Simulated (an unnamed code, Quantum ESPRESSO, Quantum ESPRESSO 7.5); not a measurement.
## 1T-SnSTe, 1 layer: simulated STM images

What would a tunnelling microscope show on 1T-SnSTe, 1 layer at either bias?

Program: Quantum ESPRESSO 7.5. Level of theory: plane-wave DFT, PBE, GBRV ultrasoft pseudopotentials (geometry and cross-check by the unnamed code with PAW datasets; geometry under PBE). Results are calculated unless marked as measured.

## Step 1: The structure

The cell holds 3 atoms: 1 Te, 1 Sn and 1 S. Cell: a = 3.742 Å, b = 3.742 Å, c = 18.431 Å, α = 90.0°, β = 90.0°, γ = 120.0°. It derives from SnSTe. Vacuum lies along c.

This sheet is a model structure: its symmetry is held, and its stability is not tested here.

## Step 2: Relaxation with the unnamed code

A relaxation in the unnamed code fixes the structure of this slab for the runs on it.

The input, input.yaml:

```yaml
crystal:
  lattice:
    - [3.7422765, 0.0, 0.0]
    - [-1.87113825, 3.240906517, 0.0]
    - [0.0, 0.0, 18.4305228475]
  atoms:
    - { symbol: Te, position: [0.6666666667, 0.3333333333, 0.4340625638] }
    - { symbol: Sn, position: [0.0, 0.0, 0.5174077662] }
    - { symbol: S, position: [0.3333333333, 0.6666666667, 0.5659374362] }
kpoints:
  mp_grid: { grid: [12, 12, 1] }
hamiltonian:
  xc: pbe
scf:
  occupations: { method: fermi_dirac, width: 0.05 }
  convergence: { dr2_threshold: 1.0e-08 }
relax:
  f_tol: 0.02
output:
  write_potential: true
  write_density: true
  volumetric_format: npy
```

On the command line:

```console
$ dft run input.yaml --threads 2 --pin off --max-ram 4096MiB --backend cpu --events-out ev --progress --plain --runs-dir out
```

Numbers of over 12 decimals in the logs are rounded to 6 here.

The program printed:

```text
Engine: dft, x86_64-unknown-linux-gnu
Pseudopotentials: kind: paw
Pseudopotential: Te, paw, valence charge 16, recommended cutoff 420 eV (normal), Te.paw
Pseudopotential: Sn, paw, valence charge 14, recommended cutoff 420 eV (normal), Sn.paw
Pseudopotential: S, paw, valence charge 6, recommended cutoff 420 eV (normal), S.paw
Functional definition: PBE
  parameter kappa = 0.804
  parameter beta = 0.066725
  exchange = pbe_x(kappa = kappa, mu = beta*pi^2/3)
  correlation = pbe_c(beta = beta)
Crystal: 3 atoms, lattice volume = 223.532 Å³
Basis set: ecut = 420 eV, 4369 PW (Γ), exchange–correlation on 54×54×250 points (8 copies of the dense FFT grid, shifted against one another)
Bands: 22, of which v1, the nominal top of the filled ones, is band 18 counted from 1 (17 counted from 0)
Symmetry: 6 space group operations
Space group: P3m1 (ITA 156), of the structure as read, at distance tolerance 6.1e-5 Å
k-points: 19 of 144 (time reversal used)
Non-local potential: Te, projectors of the file, l = 0: 2, l = 1: 2, l = 2: 2, l = 3: 2
Non-local potential: Sn, projectors of the file, l = 0: 2, l = 1: 2, l = 2: 2, l = 3: 2
Non-local potential: S, projectors of the file, l = 0: 2, l = 1: 2, l = 2: 2
PAW form: soft (Blöchl's): semilocal exchange-correlation on the pseudo side does not see the compensation charge
PAW one-centre angular grid: Te, 590 points (default); XC on 64 Gauss nodes
PAW one-centre angular grid: Sn, 590 points (default); XC on 64 Gauss nodes
PAW one-centre angular grid: S, 110 points (default); XC on 64 Gauss nodes
Initial density: superposition of atomic densities (neutral atoms: chi_scale 0, normalization atom), corrected by the library's trained network
Initial wavefunctions: pseudopotential atomic-orbital guess
Functional: x = pbe(κ = 0.804, μ = 0.219515), c = pbe(β = 0.066725)
SCF iter   1: F=—  HF=-13903.939464 eV  |F-HF|=—  |Δ(HF+E_count)|=         —  Δρ=2.62e-3  dr2=5.00e-2  ethr=1.77e-3  ⟨swp⟩=10.2  Hψ=2816  notcnv=0
preconditioner: auto → Resta (q_TF=auto, 2.012 Å⁻¹)  ε∞=2.0  [insulator: Δε(μ)=0.686 eV  Ē_g=10.084 eV  σ=0.050 eV  W_gap=1.00  n_scr=28 (ndim 8)  ℏωp=9.9 eV  f_vac=0.666  D(μ)=0.00/eV (n_scr^D=0)  ε∞_Penn≈2.0  vacuum switching on, ρ_ref=7.4e-3 e/Å³]
SCF iter   2: F=—  HF=-13903.935639 eV  |F-HF|=—  |Δ(HF+E_count)|=   3.82e-3  Δρ=1.60e-3  dr2=3.64e-2  ethr=1.39e-4  ⟨swp⟩=3.4  Hψ=891  notcnv=0
SCF iter   3: F=—  HF=-13903.930701 eV  |F-HF|=—  |Δ(HF+E_count)|=   4.94e-3  Δρ=8.70e-4  dr2=1.75e-3  ethr=1.01e-4  ⟨swp⟩=2.9  Hψ=573  notcnv=0
SCF iter   4: F=—  HF=-13903.931038 eV  |F-HF|=—  |Δ(HF+E_count)|=   3.36e-4  Δρ=2.50e-4  dr2=1.94e-4  ethr=4.87e-6  ⟨swp⟩=2.2  Hψ=638  notcnv=0
SCF iter   5: F=—  HF=-13903.931189 eV  |F-HF|=—  |Δ(HF+E_count)|=   1.51e-4  Δρ=6.32e-5  dr2=1.39e-5  ethr=5.40e-7  ⟨swp⟩=2.8  Hψ=705  notcnv=0
SCF iter   6: F=—  HF=-13903.931174 eV  |F-HF|=—  |Δ(HF+E_count)|=   1.43e-5  Δρ=1.78e-5  dr2=1.00e-6  ethr=3.86e-8  ⟨swp⟩=2.3  Hψ=614  notcnv=0
SCF iter   7: F=—  HF=-13903.931160 eV  |F-HF|=—  |Δ(HF+E_count)|=   1.44e-5  Δρ=5.84e-6  dr2=1.05e-7  ethr=2.79e-9  ⟨swp⟩=2.4  Hψ=698  notcnv=0
SCF iter   8: F=-13903.931160 eV  HF=-13903.931160 eV  |F-HF|=9.52e-9  |Δ(HF+E_count)|=   1.56e-7  Δρ=1.24e-6  dr2=3.51e-9  ethr=2.78e-11  ⟨swp⟩=8.4  Hψ=3283  notcnv=0
SCF 1 converged in 8 iterations: F = -13903.931160 eV  dr2 = 3.51e-9
  greatest PAW one-centre occupation: 0.998 electrons in one spin orbital (limit 2), on the Te atom at site 0 (counted from 0), in its partial waves of l = 2
relax step   1: F+E_penalty+E_count = -13903.93116010 eV  Δ(F+E_penalty+E_count) = +0.000e0 eV  max|allowed force component| = 5.659e0 eV/Å  Δτ_max = 0.0000 Å  (8 SCF iters, accepted)
Initial density: handed on by an earlier stage of this run
Initial wavefunctions: those handed on with the density
iter 1 solved again at ethr=2.79e-4 eV; its pass at ethr=3.10e-3 eV (dr2=1.01e-1 eV) is discarded
SCF iter   1: F=—  HF=-13905.567848 eV  |F-HF|=—  |Δ(HF+E_count)|=         —  Δρ=5.77e-3  dr2=9.90e-2  ethr=2.79e-4  ⟨swp⟩=1.3  Hψ=2392  notcnv=0
preconditioner: auto → LDOS  [metal: Δε(μ)=0.041 eV  Ē_g=9.632 eV  σ=0.050 eV  W_gap=0.20  n_scr=28 (ndim 8)  ℏωp=9.9 eV  f_vac=0.648  D(μ)=1.05/eV (n_scr^D=4)  β→1.0]
SCF iter   2: F=—  HF=-13905.568537 eV  |F-HF|=—  |Δ(HF+E_count)|=   6.89e-4  Δρ=3.53e-3  dr2=7.23e-2  ethr=2.75e-4  ⟨swp⟩=4.1  Hψ=815  notcnv=0
SCF iter   3: F=—  HF=-13905.547470 eV  |F-HF|=—  |Δ(HF+E_count)|=   2.11e-2  Δρ=8.14e-4  dr2=2.47e-3  ethr=2.01e-4  ⟨swp⟩=3.1  Hψ=702  notcnv=0
SCF iter   4: F=—  HF=-13905.547103 eV  |F-HF|=—  |Δ(HF+E_count)|=   3.67e-4  Δρ=1.52e-4  dr2=6.54e-5  ethr=6.85e-6  ⟨swp⟩=2.4  Hψ=668  notcnv=0
SCF iter   5: F=—  HF=-13905.547111 eV  |F-HF|=—  |Δ(HF+E_count)|=   7.91e-6  Δρ=5.14e-5  dr2=9.60e-6  ethr=1.82e-7  ⟨swp⟩=2.3  Hψ=798  notcnv=0
SCF iter   6: F=—  HF=-13905.547096 eV  |F-HF|=—  |Δ(HF+E_count)|=   1.50e-5  Δρ=1.73e-5  dr2=1.26e-6  ethr=2.67e-8  ⟨swp⟩=2.0  Hψ=752  notcnv=0
SCF iter   7: F=—  HF=-13905.547096 eV  |F-HF|=—  |Δ(HF+E_count)|=   2.18e-7  Δρ=4.00e-6  dr2=5.95e-8  ethr=3.51e-9  ⟨swp⟩=2.0  Hψ=730  notcnv=0
SCF iter   8: F=-13905.547096 eV  HF=-13905.547096 eV  |F-HF|=8.78e-9  |Δ(HF+E_count)|=   2.75e-8  Δρ=9.68e-7  dr2=3.19e-9  ethr=2.78e-11  ⟨swp⟩=10.1  Hψ=2957  notcnv=0
SCF 2 converged in 8 iterations: F = -13905.547096 eV  dr2 = 3.19e-9
relax step   2: F+E_penalty+E_count = -13905.54709630 eV  Δ(F+E_penalty+E_count) = -1.616e0 eV  max|allowed force component| = 4.032e0 eV/Å  Δτ_max = 0.1917 Å  (8 SCF iters, accepted)
SCF iter   1: F=—  HF=-13906.427270 eV  |F-HF|=—  |Δ(HF+E_count)|=         —  Δρ=5.23e-3  dr2=1.66e-1  ethr=2.31e-3  ⟨swp⟩=6.3  Hψ=1753  notcnv=0
preconditioner: auto → LDOS  [insulator: Δε(μ)=0.142 eV  Ē_g=9.228 eV  σ=0.050 eV  W_gap=0.58  n_scr=28 (ndim 8)  ℏωp=9.9 eV  f_vac=0.633  D(μ)=0.95/eV (n_scr^D=4)  ε∞_Penn≈2.2  β→1.0]
SCF iter   2: F=—  HF=-13906.409234 eV  |F-HF|=—  |Δ(HF+E_count)|=   1.80e-2  Δρ=2.46e-3  dr2=5.54e-2  ethr=4.60e-4  ⟨swp⟩=3.1  Hψ=842  notcnv=0
SCF iter   3: F=—  HF=-13906.398461 eV  |F-HF|=—  |Δ(HF+E_count)|=   1.08e-2  Δρ=8.80e-4  dr2=5.12e-3  ethr=1.54e-4  ⟨swp⟩=3.1  Hψ=690  notcnv=0
SCF iter   4: F=—  HF=-13906.397290 eV  |F-HF|=—  |Δ(HF+E_count)|=   1.17e-3  Δρ=1.39e-4  dr2=1.20e-4  ethr=1.42e-5  ⟨swp⟩=2.0  Hψ=552  notcnv=0
SCF iter   5: F=—  HF=-13906.397280 eV  |F-HF|=—  |Δ(HF+E_count)|=   1.03e-5  Δρ=5.54e-5  dr2=1.54e-5  ethr=3.32e-7  ⟨swp⟩=2.3  Hψ=795  notcnv=0
SCF iter   6: F=—  HF=-13906.397223 eV  |F-HF|=—  |Δ(HF+E_count)|=   5.61e-5  Δρ=1.42e-5  dr2=7.19e-7  ethr=4.28e-8  ⟨swp⟩=2.1  Hψ=714  notcnv=0
SCF iter   7: F=—  HF=-13906.397209 eV  |F-HF|=—  |Δ(HF+E_count)|=   1.39e-5  Δρ=5.39e-6  dr2=5.80e-8  ethr=2.00e-9  ⟨swp⟩=2.2  Hψ=730  notcnv=0
SCF iter   8: F=-13906.397210 eV  HF=-13906.397209 eV  |F-HF|=4.57e-9  |Δ(HF+E_count)|=   5.12e-8  Δρ=1.11e-6  dr2=2.59e-9  ethr=2.78e-11  ⟨swp⟩=10.1  Hψ=2857  notcnv=0
SCF 3 converged in 8 iterations: F = -13906.397210 eV  dr2 = 2.59e-9
relax step   3: F+E_penalty+E_count = -13906.39720950 eV  Δ(F+E_penalty+E_count) = -8.501e-1 eV  max|allowed force component| = 1.444e0 eV/Å  Δτ_max = 0.1954 Å  (8 SCF iters, accepted)
[...]
relax step   4: F+E_penalty+E_count = -13906.58640205 eV  Δ(F+E_penalty+E_count) = -1.892e-1 eV  max|allowed force component| = 2.919e-1 eV/Å  Δτ_max = 0.2000 Å  (8 SCF iters, accepted)
[...]
relax step   5: F+E_penalty+E_count = -13906.58982125 eV  Δ(F+E_penalty+E_count) = -3.419e-3 eV  max|allowed force component| = 2.486e-1 eV/Å  Δτ_max = 0.0492 Å  (7 SCF iters, accepted)
SCF iter   1: F=—  HF=-13906.593511 eV  |F-HF|=—  |Δ(HF+E_count)|=         —  Δρ=5.59e-4  dr2=3.03e-3  ethr=6.31e-5  ⟨swp⟩=3.1  Hψ=1027  notcnv=0
preconditioner: auto → LDOS  [insulator: Δε(μ)=0.161 eV  Ē_g=8.731 eV  σ=0.050 eV  W_gap=0.66  n_scr=28 (ndim 8)  ℏωp=9.9 eV  f_vac=0.617  D(μ)=1.03/eV (n_scr^D=4)  ε∞_Penn≈2.3  β→1.0]
SCF iter   2: F=—  HF=-13906.593190 eV  |F-HF|=—  |Δ(HF+E_count)|=   3.21e-4  Δρ=1.83e-4  dr2=4.37e-4  ethr=8.42e-6  ⟨swp⟩=1.2  Hψ=574  notcnv=0
SCF iter   3: F=—  HF=-13906.593150 eV  |F-HF|=—  |Δ(HF+E_count)|=   3.98e-5  Δρ=9.48e-5  dr2=4.30e-5  ethr=1.21e-6  ⟨swp⟩=2.9  Hψ=821  notcnv=0
SCF iter   4: F=—  HF=-13906.593088 eV  |F-HF|=—  |Δ(HF+E_count)|=   6.21e-5  Δρ=1.92e-5  dr2=8.50e-7  ethr=1.19e-7  ⟨swp⟩=2.0  Hψ=759  notcnv=0
SCF iter   5: F=—  HF=-13906.593076 eV  |F-HF|=—  |Δ(HF+E_count)|=   1.20e-5  Δρ=4.32e-6  dr2=3.98e-8  ethr=2.36e-9  ⟨swp⟩=2.1  Hψ=766  notcnv=0
SCF iter   6: F=-13906.593076 eV  HF=-13906.593076 eV  |F-HF|=6.15e-9  |Δ(HF+E_count)|=   7.43e-8  Δρ=1.33e-6  dr2=5.84e-9  ethr=2.78e-11  ⟨swp⟩=9.7  Hψ=2803  notcnv=0
SCF 6 converged in 6 iterations: F = -13906.593076 eV  dr2 = 5.84e-9
relax step   6: F+E_penalty+E_count = -13906.59307631 eV  Δ(F+E_penalty+E_count) = -3.255e-3 eV  max|allowed force component| = 8.156e-3 eV/Å  Δτ_max = 0.0173 Å  (6 SCF iters, accepted)
NSCF: frozen V_eff on 19 k-points
the band table was solved once a step of the walk had ended and its energy, with any forces and stress, was formed, with the checks that follow a solve (2486 applications of the Hamiltonian). They found nothing against the state; the energy, forces and stress were not computed again (output.eigenvalues in the input reference)
WARN: The input density's exchange-correlation potential varies sharply where the density is thin. Do not read a vacuum level from v_tot or v_xc, or from such a field of the output density. On a cell that repeats whose density bears no net charge and no dipole along the vacuum's axis use v_es (v_loc + v_h of the components); under efield.dipole_correction with no amplitude use v_es + v_field, which holds any external [...]
SCF converged after 6 iterations
Free energy (F): -13906.593076 eV
Harris-Foulkes:  -13906.593076 eV  (|F-HF|=6.15e-9)
Internal energy: -13906.583857 eV  (E = F + TS)
E sigma→0 (E₀):  -13906.588467 eV
Entropy (-TS):   -0.009219 eV (-3.073 meV/atom)
Fermi energy:    0.031079 eV
--- Per-component energies (eV) ---
  E_band       = -676.366292
  E_kinetic    = 473.980983
  E_local      = -18217.902374  (includes V_loc(G=0)·N_el)
  E_nonlocal   = -312.767509
  E_hartree    = 9205.840157
  E_xc         = -602.662799
  E_vxc        = -286.139225  (∫ρ·V_xc dr)
  E_paw        = -9402.237900  (= ΣΔE_a)
  E_vpaw       = -745.215058  (= ΣTr[D̂ρ^β])
  E_aug_tail   = -0.000175  (compensation charges beyond the density's cutoff)
  E_ewald      = 4949.165760
  E_smearing   = -0.009219  (= −TS)
  E_closure    = 0.000000  (closes the sum)
  Σ components = -13906.593076   (vs F -13906.593076, Δ=0.00e0)
--- Forces (eV/Å), atoms counted from 1 ---
  atom   1  Te     0.00000000     0.00000000    -0.00439386
  atom   2  Sn     0.00000000     0.00000000     0.00815354
  atom   3  S      0.00000000     0.00000000    -0.00376832
  max |Σ_I F_I| component: 8.64e-6 eV/Å
--- Band table (eV; the first three rows and the last of 19) ---
  k-point 0: bands = [... 14 lower, -1.8905, -1.8905, 0.5811, 0.5811, 0.6217, 3.1604, 3.8922, 3.8922]
  k-point 1: bands = [... 14 lower, -2.3363, -1.9925, -0.1462, 0.4588, 0.9815, 3.3806, 3.7094, 4.0443]
  k-point 2: bands = [... 14 lower, -2.4253, -2.2518, -1.3442, 0.1711, 1.2374, 3.0223, 4.1964, 4.3538]
  k-point 18: bands = [... 14 lower, -4.3075, -4.2842, -2.2799, -1.6971, 0.2425, 3.3778, 3.8295, 4.9340]
--- Relaxed structure (6 steps of the walk, 6 accepted, 0 SCFs on fresh bases) ---
  F+E_penalty+E_count = -13906.59307631 eV   max|allowed force component| = 8.156e-3 eV/Å
  atoms:
    - { symbol: Te, position: [0.666667, 0.333333, 0.406912] }
    - { symbol: Sn, position: [-3.3430148170083823e-19, 0, 0.515574] }
    - { symbol: S, position: [0.333333, 0.666667, 0.594922] }
```

The job ended after 2.3 min (2 threads of AMD EPYC 7R43, shared host; peak memory 0.55 GiB; 4.4 min of CPU time).

Step by step:

```csv
step,energy less that of the first step (eV),largest force component (eV/Å)
1,0.0000,5.6586
2,-1.6159,4.0316
3,-2.4660,1.4441
4,-2.6552,0.2919
5,-2.6587,0.2486
6,-2.6619,0.0082
```

The atoms that moved most (Å):

```csv
atom,dx,dy,dz,length
S3,0.000,0.000,0.534,0.534
Te1,0.000,0.000,-0.500,0.500
Sn2,0.000,0.000,-0.034,0.034
```

Final coordinates:

```
Te Sn S
1.0
     3.74228    0.00000    0.00000
    -1.87114    3.24091    0.00000
     0.00000    0.00000   18.43052
Te Sn S
1 1 1
Cartesian
  1.8711 1.0803 7.4996
  0.0000 0.0000 9.5023
  0.0000 2.1606 10.9647
```

The relaxation lowers the energy by 887 meV an atom.

Numbers from this step:

```
free energy             : -13906.5931 eV
energy at zero smearing : -13906.5885 eV
smearing term TS        : 0.009219 eV
Fermi energy            : 0.03108 eV
symmetry operations     : 6
```

[end of part 1 of 5]

[Logs are printed without paths, hosts, clocks, repeated set-up lines and the standing remarks that a program may print on its own settings, such as how far it seeks lower states.]

[Hosts, paths, dates, database ids (printed as entryN), source tags and the programs' standing remarks are cut or masked in the printed files.]

[Maps of the electrostatic potential energy from the unnamed code leave out the sawtooth potential of an applied field or a dipole correction, so their vacuum need not be flat; planar profiles and work functions include it.]
